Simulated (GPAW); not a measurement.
# Near-edge structure at the Cr K edge of Cr (Chromium, Im-3m), part 2 of 3

How does the Cr K edge of Cr (Chromium, Im-3m) move when the bonds are compressed or stretched?

GPAW 26.7.0; X-ray absorption from dipole matrix elements to empty bands, plane-wave PAW PBE.

So far. Step 2 (The field without a hole): The mesh shows no gap, so the system is treated as a metal and the core electron is put at the Fermi level (neutral cell).

## 4. Spectrum with XCH, Cr atom 1

The holes are 6.3 Å apart. In GPAW the data set carries the hole's charge, so charge=0 means a charged cell and charge=-1 a neutral one. The excited electron is kept in the cell, where it fills the lowest empty states and screens the hole. After the field has converged, empty bands are computed with the density fixed and the dipole matrix elements are summed.

The absorber has 8 Cr at 2.50 Å and 6 Cr at 2.88 Å (cube and octahedron, as in bcc, site symmetry m-3m).

xas.py reads:

```python
import numpy as np
from ase import Atoms
from ase.parallel import parprint, paropen
from gpaw import GPAW, PW, FermiDirac, Mixer, MixerDif, setup_paths
from gpaw.test import gen
setup_paths.insert(0, '.')
gen('Cr', name='fch1s', xcname='PBE', corehole=(1, 0, 1), write_xml=True)
from gpaw.mpi import world
world.barrier()

atoms = Atoms('Cr15',
    cell=[[-4.32585, -4.32585, 1.44195],
     [-4.32585, 4.32585, -1.44195],
     [4.32585, -1.44195, -4.32585]],
    scaled_positions=[[0, 0, 0],
     [0.06666667, 0.46666667, 0.2],
     [0.2, 0.4, 0.6],
     [0.13333333, 0.93333333, 0.4],
     [0.33333333, 0.33333333, 0],
     [0.26666667, 0.86666667, 0.8],
     [0.46666667, 0.26666667, 0.4],
     [0.4, 0.8, 0.2],
     [0.6, 0.2, 0.8],
     [0.53333333, 0.73333333, 0.6],
     [0.73333333, 0.13333333, 0.2],
     [0.66666667, 0.66666667, 0],
     [0.86666667, 0.06666667, 0.6],
     [0.8, 0.6, 0.4],
     [0.93333333, 0.53333333, 0.8]],
    magmoms=[3.0, 3.0, 3.0, 3.0, 3.0, 3.0, 3.0, 3.0, 3.0, 3.0, 3.0, 3.0, 3.0, 3.0, 3.0],
    pbc=True)
atoms.calc = calc = GPAW(legacy_gpaw=True, mode=PW(430, force_complex_dtype=True), xc='PBE', setups={0: 'fch1s'},
    kpts={'size': (5, 5, 5), 'gamma': True}, occupations=FermiDirac(0.1),
    charge=-1, mixer=MixerDif(0.05, 8, 50), maxiter=150,
    convergence={'density': 0.0001, 'eigenstates': 1e-6}, txt='scf.txt')
energy = atoms.get_potential_energy() + calc.get_reference_energy()
ef = calc.get_fermi_level()
out = dict(energy=energy, fermi=ef, forces=atoms.get_forces().tolist(), magmoms=atoms.get_magnetic_moments().tolist())
parprint(f'all-electron energy {energy:.4f} eV, Fermi level {ef:.4f} eV')
ev = np.array([[calc.get_eigenvalues(k, s) for k in range(len(calc.get_ibz_k_points()))] for s in range(calc.get_number_of_spins())])
out['homo'], out['lumo'], out['counts'] = ev[ev < ef].max(), ev[ev > ef].min(), sorted(set((ev < ef).sum((0, 2)).tolist()))
out['filled'] = (ev[:, 0] < ef).sum(1).tolist()

from ase.units import Ha
from gpaw.xas import dipole_matrix_elements
nb = int(calc.get_number_of_electrons() / 2) + 185
top, nb = nb, nb + 8 + nb // 12
nscf = calc.fixed_density(kpts={'size': (7, 7, 7), 'gamma': True}, nbands=nb,
    convergence={'bands': top, 'eigenstates': 5e-3}, maxiter=60, txt='nscf.txt')
cell = atoms.cell.array
ops = [cell.T @ U.T @ np.linalg.inv(cell.T) for U in nscf.wfs.kd.symmetry.op_scc]
E = np.arange(-6, 34, 0.1)
fwhm = np.interp(E, [4, 25], [1.08, 3.5])
Y, X, zero, highest = 0, 0, 1e9, 1e9
for spin in range(nscf.get_number_of_spins()):
    wfs = nscf.wfs
    mine = wfs.bd.get_slice()  # this rank's bands
    A = dipole_matrix_elements(wfs.setups[0])
    eps = np.zeros((wfs.kd.nibzkpts, nb))
    d = np.zeros((3, A.shape[1], wfs.kd.nibzkpts, nb), complex)
    for kpt in wfs.kpt_u:
        if kpt.s == spin and 0 in kpt.P_ani:
            eps[kpt.k, mine] = kpt.eps_n * Ha
            d[:, :, kpt.k, mine] = (kpt.weight * wfs.nspins / 2) ** 0.5 * np.inner(A, kpt.P_ani[0])
    world.sum(eps)
    world.sum(d)
    T = np.einsum('amkn,bmkn->abkn', d, d.conj()).real
    T = sum(np.einsum('ai,ijkn,bj->abkn', R, T, R) for R in ops) / len(ops)
    empty = eps > ef
    zero, highest = min(zero, eps[empty].min()), min(highest, eps[:, top - 1].min())
    lines = [(eps, T, empty)] if spin == 0 else lines + [(eps, T, empty)]
for eps, T, empty in lines:
    f = np.einsum('aakn->akn', T).reshape(3, -1)
    x = eps.ravel() - zero
    w = np.interp(x, E, fwhm) / 2.35482
    g = np.exp(-0.5 * ((E[:, None] - x) / w) ** 2) / (w * (2 * np.pi) ** 0.5)
    Y = Y + (f * empty.ravel()) @ g.T
    X = X + (f * ~empty.ravel()) @ g.T
out.update(E=E.round(2).tolist(), xas=Y.tolist(), xes=X.tolist(), zero=zero, valid=highest - zero, nk=len(eps), nb=nb)
for i in range(0, len(E), 10):
    parprint(f'{E[i]:7.2f}', *(f'{v:10.3e}' for v in Y[:, i]))
import json
with paropen('out.json', 'w') as f:
    json.dump(out, f)
```

Started as:

```
OMP_NUM_THREADS=1 mpirun -n 4 gpaw python xas.py
```

Numbers of over 12 decimals in the logs are rounded to 6 here.

Output:

```text
Input parameters:
  charge: -1
  convergence: {density: 0.0001,
                eigenstates: 1e-06}
  kpts: {gamma: True,
         size: (5, 5, 5)}
  maxiter: 150
  mixer: {backend: pulay,
          beta: 0.05,
          method: difference,
          nmaxold: 8,
          weight: 50}
  mode: {ecut: 430.0,
         force_complex_dtype: True,
         name: pw}
  occupations: {fixmagmom: False,
                name: fermi-dirac,
                width: 0.1}
  setups: {0: fch1s}
  xc: PBE

Initialize ...

[... PAW data sets ...]

Reference energy: -422717.652466  # eV

Spin-polarized calculation.
Initial magnetic moment: 45.000000

[... convergence settings ...]
Symmetries present (total): 8
  [... symmetry matrices ...]

125 k-points: 5 x 5 x 5 Monkhorst-Pack grid
21 k-points in the irreducible part of the Brillouin zone
       k-points in crystal coordinates                weights
   0:     0.00000000    0.00000000    0.00000000          1/125
   1:     0.20000000   -0.20000000    0.00000000          4/125
   2:     0.20000000   -0.20000000    0.20000000          4/125
   3:     0.20000000    0.00000000    0.00000000          8/125
   4:     0.20000000    0.20000000   -0.20000000          2/125
   5:     0.40000000   -0.40000000   -0.20000000          4/125
   6:     0.40000000   -0.40000000    0.00000000          4/125
   7:     0.40000000   -0.40000000    0.20000000          4/125
   8:     0.40000000   -0.40000000    0.40000000          4/125
   9:     0.40000000   -0.20000000   -0.20000000          8/125
          ...
  20:     0.40000000    0.40000000    0.40000000          8/125

Wave functions: Plane wave expansion
  Cutoff energy: 430.000 eV
  Number of coefficients (min, max): 3627, 3662
  Pulay-stress correction: 0.000000 eV/Ang^3 (de/decut=0.000000)
  Using FFTW library
  Wavefunction extrapolation:
    Improved wavefunction reuse through dual PAW basis

Occupation numbers: Fermi-Dirac:
  width: 0.1000  # eV

Eigensolver
   Davidson(niter=2)

Densities:
  Coarse grid: 32*32*32 grid
  Fine grid: 64*64*64 grid
  Total Charge: 0.000000

Density mixing:
  Method: difference
  Backend: pulay
  Linear mixing parameter: 0.05
  old densities: 8
  Width of damping distribution: 1.1
  Damping of long wavelength oscillations: 50

[... Hamiltonian set-up ...]
Number of atoms: 15
Number of atomic orbitals: 135
Number of bands in calculation: 86
Number of valence electrons: 91
Bands to converge: occupied

... initialized

Initializing position-dependent things.

Density initialized from atomic densities
Creating initial wave functions:
  86 bands from LCAO basis set

          Cr     Cr     Cr
              Cr     Cr
               Cr  Cr
             Cr     Cr
                 Cr     Cr
                  Cr Cr
               Cr     Cr

Atomic positions and initial magnetic moments

Positions:
   0 Cr     0.000000    0.000000    0.000000    ( 0.0000,  0.0000,  3.0000)
   1 Cr    -1.441950    1.441950   -1.441950    ( 0.0000,  0.0000,  3.0000)
   2 Cr    -0.000000    0.000000   -2.883900    ( 0.0000,  0.0000,  3.0000)
   3 Cr    -2.883900    2.883900   -2.883900    ( 0.0000,  0.0000,  3.0000)
   4 Cr    -2.883900   -0.000000   -0.000000    ( 0.0000,  0.0000,  3.0000)
   5 Cr    -1.441950    1.441950   -4.325850    ( 0.0000,  0.0000,  3.0000)
   6 Cr    -1.441950   -1.441950   -1.441950    ( 0.0000,  0.0000,  3.0000)
[...]
12 Cr    -1.441950   -4.325850   -1.441950    ( 0.0000,  0.0000,  3.0000)
  13 Cr    -4.325850   -1.441950   -1.441950    ( 0.0000,  0.0000,  3.0000)
  14 Cr    -2.883900   -2.883900   -2.883900    ( 0.0000,  0.0000,  3.0000)

Unit cell:
           periodic     x           y           z      points  spacing
  1. axis:    yes   -4.325850   -4.325850    1.441950    32     0.1616
  2. axis:    yes   -4.325850    4.325850   -1.441950    32     0.1616
[...]
iter:  24  -173.505098c  -5.60  -3.74    -0.0295
iter:  25  -173.505100c  -5.98  -3.93    -0.0299
iter:  26  -173.505134c  -5.97  -4.04c   -0.0312
iter:  27  -173.505190c  -6.24c -4.16c   -0.0307

Converged after 27 iterations.

Dipole moment: (0.000000, -0.000000, -0.000000) |e|*Ang

Total magnetic moment: (0.000000, 0.000000, -0.030720)
Local magnetic moments:
   0 Cr ( 0.000000,  0.000000, -0.059874)
   1 Cr ( 0.000000,  0.000000,  0.003923)
   2 Cr ( 0.000000,  0.000000,  0.000702)
   3 Cr ( 0.000000,  0.000000,  0.003923)
   4 Cr ( 0.000000,  0.000000, -0.001361)
   5 Cr ( 0.000000,  0.000000,  0.003923)
   6 Cr ( 0.000000,  0.000000,  0.003923)
[...]
12 Cr ( 0.000000,  0.000000,  0.003923)
  13 Cr ( 0.000000,  0.000000,  0.000702)
  14 Cr ( 0.000000,  0.000000,  0.003923)

Energy contributions relative to reference atoms: (reference = -422717.652466)

Kinetic:       -268.377103
Potential:     +170.193558
External:        +0.000000
XC:             -78.534026
Entropy (-ST):   -0.450360
Local:           +3.437562
SIC:             +0.000000
--------------------------
Free energy:   -173.730370
Extrapolated:  -173.505190

Spin contamination: 0.041182 electrons
Showing only first 2 kpts
                      Up                     Down
 Kpt  Band  Eigenvalues  Occupancy  Eigenvalues  Occupancy
  0    43      9.79126    0.99987      9.79186    0.99987
  0    44     10.80500    0.23849     10.79554    0.25610
  0    45     10.83154    0.19366     10.81898    0.21405
  0    46     10.91675    0.09293     10.91894    0.09110

  1    43     10.41946    0.93670     10.41595    0.93875
  1    44     10.43745    0.92516     10.43523    0.92668
  1    45     10.65547    0.58283     10.65504    0.58386
  1    46     10.75326    0.34444     10.74789    0.35666

Fermi level: 10.68891

No gap
No difference between direct/indirect transitions

Forces in eV/Ang:
  0 Cr    0.00000   -0.00000    0.00000
  1 Cr   -0.06829    0.07755   -0.05710
  2 Cr    0.00000    0.00072    0.07442
  3 Cr    0.06829   -0.05710   -0.07755
  4 Cr    0.07347   -0.00000    0.00000
  5 Cr   -0.06829   -0.07755    0.05710
  6 Cr   -0.06829   -0.05710   -0.07755
[...]
12 Cr   -0.06829    0.05710    0.07755
 13 Cr    0.00000   -0.00072   -0.07442
 14 Cr    0.06829   -0.07755    0.05710
Scalar-relativistic atomic PBE calculation for Cr (Chromium, Z=24)
Core hole in 1s state (1s occupation: 1.0)
600 radial gridpoints.
|------------------------------------------------|
|------------------------------------------------|
[... the atom generator's iteration count ...]

Energy contributions:
-------------------------
Kinetic:     +836.050547
XC:           -41.645057
Potential:  -1623.630732
-------------------------
Total:       -829.225242

state      eigenvalue         ekin         rmax
-----------------------------------------------
1s^1.0 :  -226.321096   288.958580        0.041
2s^2.0 :   -26.918385    54.037984        0.237
2p^6.0 :   -23.413243    53.552608        0.189
3s^2.0 :    -3.358576    11.573453        0.747
3p^6.0 :    -2.303080    10.233551        0.754
3d^5.0 :    -0.556686     6.367260        0.759
4s^1.0 :    -0.428727     1.315833        2.415
4p^0.0 :    -0.264775     0.851509        2.955
-----------------------------------------------
(units: Bohr and Hartree)

Generating PAW setup
Kinetic energy of the core from tauc = 807.739384
Cutoffs:
rc(s)=2.200
rc(p)=2.300
rc(d)=2.100
rc(vbar)=1.890
rc(comp)=2.100
rc(nct)=2.300

Kinetic energy of the core states: 802.898413
Charge: 1.0
Core electrons: 17.0
Valence electrons: 6.0
Pseudo-core charge: 0.902118
Shape function alpha=2.268
Pseudo-electron charge 3.590002
state    eigenvalue         norm
--------------------------------
4s(1) :    -0.428727     1.011503
*s    :     0.571273
4p(0) :    -0.264775     0.995002
*p    :     0.735225
3d(5) :    -0.556686     0.335276
*d    :     0.443314
--------------------------------

Diagonalizing with gridspacing h=0.050

state   all-electron     PAW
-------------------------------
4s:      -0.428727    -0.428818
4p:      -0.264775    -0.264826
3d:      -0.556686    -0.557155
*f:                   -0.024232
-------------------------------
all-electron energy -422891.1577 eV, Fermi level 10.6889 eV
  -6.00  5.441e-46  5.015e-46  5.015e-46
  -5.00  1.428e-34  1.362e-34  1.362e-34
  -4.00  3.374e-25  3.304e-25  3.304e-25
  -3.00  7.437e-18  7.329e-18  7.329e-18
  -2.00  1.626e-12  1.561e-12  1.561e-12
  -1.00  3.907e-09  3.565e-09  3.565e-09
  -0.00  1.305e-07  1.194e-07  1.194e-07
[...]
31.00  7.169e-07  7.189e-07  7.189e-07
  32.00  6.502e-07  6.507e-07  6.507e-07
  33.00  5.988e-07  5.985e-07  5.985e-07
```

The job ended after 6 min (4 MPI ranks of Intel Xeon 6975P-C (Granite Rapids), shared host; peak memory 1.3 GiB).

The Cr K spectrum, Cr atom 1, excited-electron core hole (neutral cell) (energy from the lowest empty level; intensity scaled to a mean of 1 over the first 20 eV):

```tsv
E (eV)	intensity
-2.0	0.00
-1.0	0.01
0.0	0.21
1.0	0.32
2.0	0.38
3.0	0.50
4.0	0.69
5.0	0.74
6.0	0.71
7.0	0.56
8.0	0.45
9.0	0.71
10.0	1.07
11.0	1.28
12.0	1.42
13.0	1.45
14.0	1.45
15.0	1.41
16.0	1.37
17.0	1.37
18.0	1.46
19.0	1.63
20.0	1.73
21.0	1.59
22.0	1.29
23.0	1.04
24.0	0.93
25.0	0.93
26.0	1.02
27.0	1.15
28.0	1.28
29.0	1.34
```

Main maxima below 28 eV (height): 5.2 eV (0.74), 13.2 eV (1.46) and 20.0 eV (1.73). A K edge sees empty p states. The weak features of the first eV are p character mixed into the empty d bands; the main 4p edge lies above them.

The total-energy difference is 5984.83 eV. The tabulated edge of the element is 5989 eV. The functional leaves an error of a few eV in such absolute values.

## 5. Reference energy of the supercell

The cell changes for the next run, so it gets a reference energy of its own.

The cell differs from the one that the last finished run ended in (a 6.285 → 6.157 Å, b 6.285 → 6.157 Å, c 6.285 → 6.157 Å).

scf.py reads:

```python
import numpy as np
from ase import Atoms
from ase.parallel import parprint, paropen
from gpaw import GPAW, PW, FermiDirac, Mixer, MixerDif, setup_paths
from gpaw.test import gen
setup_paths.insert(0, '.')
gen('Cr', name='nch1s', xcname='PBE', corehole=(1, 0, 0), write_xml=True)
from gpaw.mpi import world
world.barrier()

atoms = Atoms('Cr15',
    cell=[[-4.23754257, -4.23754257, 1.41251419],
     [-4.23754257, 4.23754257, -1.41251419],
     [4.23754257, -1.41251419, -4.23754257]],
    scaled_positions=[[0, 0, 0],
     [0.06666667, 0.46666667, 0.2],
     [0.2, 0.4, 0.6],
     [0.13333333, 0.93333333, 0.4],
     [0.33333333, 0.33333333, 0],
     [0.26666667, 0.86666667, 0.8],
     [0.46666667, 0.26666667, 0.4],
     [0.4, 0.8, 0.2],
     [0.6, 0.2, 0.8],
     [0.53333333, 0.73333333, 0.6],
     [0.73333333, 0.13333333, 0.2],
     [0.66666667, 0.66666667, 0],
     [0.86666667, 0.06666667, 0.6],
     [0.8, 0.6, 0.4],
     [0.93333333, 0.53333333, 0.8]],
    magmoms=[3.0, 3.0, 3.0, 3.0, 3.0, 3.0, 3.0, 3.0, 3.0, 3.0, 3.0, 3.0, 3.0, 3.0, 3.0],
    pbc=True)
atoms.calc = calc = GPAW(legacy_gpaw=True, mode=PW(430, force_complex_dtype=True), xc='PBE', setups={0: 'nch1s'},
    kpts={'size': (5, 5, 5), 'gamma': True}, occupations=FermiDirac(0.1),
    charge=0, mixer=MixerDif(0.05, 8, 50), maxiter=150,
    convergence={'density': 0.0001, 'eigenstates': 1e-6}, txt='scf.txt')
energy = atoms.get_potential_energy() + calc.get_reference_energy()
ef = calc.get_fermi_level()
out = dict(energy=energy, fermi=ef, forces=atoms.get_forces().tolist(), magmoms=atoms.get_magnetic_moments().tolist())
parprint(f'all-electron energy {energy:.4f} eV, Fermi level {ef:.4f} eV')
ev = np.array([[calc.get_eigenvalues(k, s) for k in range(len(calc.get_ibz_k_points()))] for s in range(calc.get_number_of_spins())])
out['homo'], out['lumo'], out['counts'] = ev[ev < ef].max(), ev[ev > ef].min(), sorted(set((ev < ef).sum((0, 2)).tolist()))
out['filled'] = (ev[:, 0] < ef).sum(1).tolist()
import json
with paropen('out.json', 'w') as f:
    json.dump(out, f)
```

Started as:

```
OMP_NUM_THREADS=1 mpirun -n 4 gpaw python scf.py
```

Output:

```text
Input parameters:
  convergence: {density: 0.0001,
                eigenstates: 1e-06}
  kpts: {gamma: True,
         size: (5, 5, 5)}
  maxiter: 150
  mixer: {backend: pulay,
          beta: 0.05,
          method: difference,
          nmaxold: 8,
          weight: 50}
  mode: {ecut: 430.0,
         force_complex_dtype: True,
         name: pw}
  occupations: {fixmagmom: False,
                name: fermi-dirac,
[...]
*s    :     0.852759
4p(0) :    -0.036344     0.993369
*p    :     0.963656
3d(5) :    -0.107043     0.479238
*d    :     0.892957
--------------------------------

Diagonalizing with gridspacing h=0.050

state   all-electron     PAW
-------------------------------
4s:      -0.147241    -0.147294
4p:      -0.036344    -0.036253
3d:      -0.107043    -0.107464
*f:                    0.065253
-------------------------------
all-electron energy -428876.1449 eV, Fermi level 11.6385 eV
[key lines of the parts left out:]
Converged after 25 iterations.
Dipole moment: (-0.000000, -0.000000, 0.000000) |e|*Ang
Free energy:   -140.665417
Fermi level: 11.63854
```

Run time: 1.7 min. Hardware: 4 MPI ranks; peak memory 0.61 GiB; 6.7 min of CPU time.

Reference energy: -428876.145 eV with the cores included.

## 6. Spectrum with XCH, Cr atom 1

Shorter bonds are expected to push antibonding states and scattering resonances up, and longer ones down; the cell is scaled to test that.

Changed against the first core-hole run: volume scale from 1 to 0.94.

xas.py: that of step 4 with these lines changed.

```diff
@@ -11,5 +11,5 @@
 atoms = Atoms('Cr15',
-    cell=[[-4.32585, -4.32585, 1.44195],
-     [-4.32585, 4.32585, -1.44195],
-     [4.32585, -1.44195, -4.32585]],
+    cell=[[-4.23754257, -4.23754257, 1.41251419],
+     [-4.23754257, 4.23754257, -1.41251419],
+     [4.23754257, -1.41251419, -4.23754257]],
     scaled_positions=[[0, 0, 0],
@@ -45,3 +45,3 @@
 from gpaw.xas import dipole_matrix_elements
-nb = int(calc.get_number_of_electrons() / 2) + 185
+nb = int(calc.get_number_of_electrons() / 2) + 178
 top, nb = nb, nb + 8 + nb // 12
```

Started as:

```
OMP_NUM_THREADS=1 mpirun -n 4 gpaw python xas.py
```

Output:

```text
Input parameters:
  charge: -1
  convergence: {density: 0.0001,
                eigenstates: 1e-06}
  kpts: {gamma: True,
         size: (5, 5, 5)}
  maxiter: 150
  mixer: {backend: pulay,
          beta: 0.05,
          method: difference,
          nmaxold: 8,
          weight: 50}
  mode: {ecut: 430.0,
         force_complex_dtype: True,
         name: pw}
  occupations: {fixmagmom: False,
[...]
4s:      -0.428727    -0.428818
4p:      -0.264775    -0.264826
3d:      -0.556686    -0.557155
*f:                   -0.024232
-------------------------------
all-electron energy -422891.3567 eV, Fermi level 11.6059 eV
  -6.00  8.933e-46  1.022e-45  1.022e-45
  -5.00  2.255e-34  2.665e-34  2.665e-34
  -4.00  5.057e-25  6.130e-25  6.130e-25
  -3.00  1.035e-17  1.264e-17  1.264e-17
[...]
32.00  7.402e-07  7.426e-07  7.426e-07
  33.00  6.719e-07  6.729e-07  6.729e-07
[key lines of the parts left out:]
Converged after 25 iterations.
Dipole moment: (-0.000000, 0.000000, -0.000000) |e|*Ang
Free energy:   -173.913264
Fermi level: 11.60588
```

Elapsed: 5.8 min, on 4 MPI ranks; peak memory 1.2 GiB; 23 min of CPU time.

```tsv
E (eV)	first run	this run
-2.0	0.00	0.00
-1.0	0.01	0.01
0.0	0.21	0.25
1.0	0.32	0.35
2.0	0.38	0.41
3.0	0.50	0.47
4.0	0.69	0.69
5.0	0.74	0.77
6.0	0.71	0.78
7.0	0.56	0.68
8.0	0.45	0.51
9.0	0.71	0.55
10.0	1.07	0.92
11.0	1.28	1.23
12.0	1.42	1.41
13.0	1.45	1.49
14.0	1.45	1.50
15.0	1.41	1.49
16.0	1.37	1.45
17.0	1.37	1.40
18.0	1.46	1.40
19.0	1.63	1.49
20.0	1.73	1.68
21.0	1.59	1.77
22.0	1.29	1.61
23.0	1.04	1.30
24.0	0.93	1.05
25.0	0.93	0.94
26.0	1.02	0.94
27.0	1.15	1.02
28.0	1.28	1.16
```

The scaled spectrum changes by 10 % r.m.s. The highest intensity below 24 eV goes from 20.0 eV (1.73) to 20.9 eV (1.77).

The photon energy of the zero moves by -0.04 eV.

## 7. Supercell without a hole, the energy reference

The cell changes for the next run, so it gets a reference energy of its own.

The cell differs from the one that the last finished run ended in (a 6.157 → 6.222 Å, b 6.157 → 6.222 Å, c 6.157 → 6.222 Å).

scf.py: that of step 5 with these lines changed.

```diff
@@ -11,5 +11,5 @@
 atoms = Atoms('Cr15',
-    cell=[[-4.23754257, -4.23754257, 1.41251419],
-     [-4.23754257, 4.23754257, -1.41251419],
-     [4.23754257, -1.41251419, -4.23754257]],
+    cell=[[-4.28215156, -4.28215156, 1.42738385],
+     [-4.28215156, 4.28215156, -1.42738385],
+     [4.28215156, -1.42738385, -4.28215156]],
     scaled_positions=[[0, 0, 0],
```

Started as:

```
OMP_NUM_THREADS=1 mpirun -n 4 gpaw python scf.py
```

Output:

```text
Input parameters:
  convergence: {density: 0.0001,
                eigenstates: 1e-06}
  kpts: {gamma: True,
         size: (5, 5, 5)}
  maxiter: 150
  mixer: {backend: pulay,
          beta: 0.05,
          method: difference,
          nmaxold: 8,
          weight: 50}
  mode: {ecut: 430.0,
         force_complex_dtype: True,
         name: pw}
  occupations: {fixmagmom: False,
                name: fermi-dirac,
[...]
*s    :     0.852759
4p(0) :    -0.036344     0.993369
*p    :     0.963656
3d(5) :    -0.107043     0.479238
*d    :     0.892957
--------------------------------

Diagonalizing with gridspacing h=0.050

state   all-electron     PAW
-------------------------------
4s:      -0.147241    -0.147294
4p:      -0.036344    -0.036253
3d:      -0.107043    -0.107464
*f:                    0.065253
-------------------------------
all-electron energy -428876.1939 eV, Fermi level 11.1659 eV
[key lines of the parts left out:]
Converged after 30 iterations.
Dipole moment: (0.000000, -0.000000, -0.000000) |e|*Ang
Free energy:   -140.721297
Fermi level: 11.16590
```

Run time: 2 min. Hardware: 4 MPI ranks; peak memory 0.61 GiB.

Reference energy: -428876.194 eV with the cores included.

(Continued in part 3 of 3.)

[Banner, clock and machine lines of the logs are left out without a mark of their own.]

[Logs are printed without paths, hosts, clocks, repeated set-up lines and the standing remarks that a program may print on its own settings, such as how far it seeks lower states.]

[Hosts, paths, dates, database ids (printed as entryN), source tags and the programs' standing remarks are cut or masked in the printed files.]

[Lists of maxima count a maximum above −3 eV only where it reaches 4 % of the highest in the window and stands out from its surroundings by 2 % of it (1.5 % where it reaches 55 %); shoulders and weaker maxima are passed over, and of the rest the first, up to two pre-edge ones and the few strongest are named.]
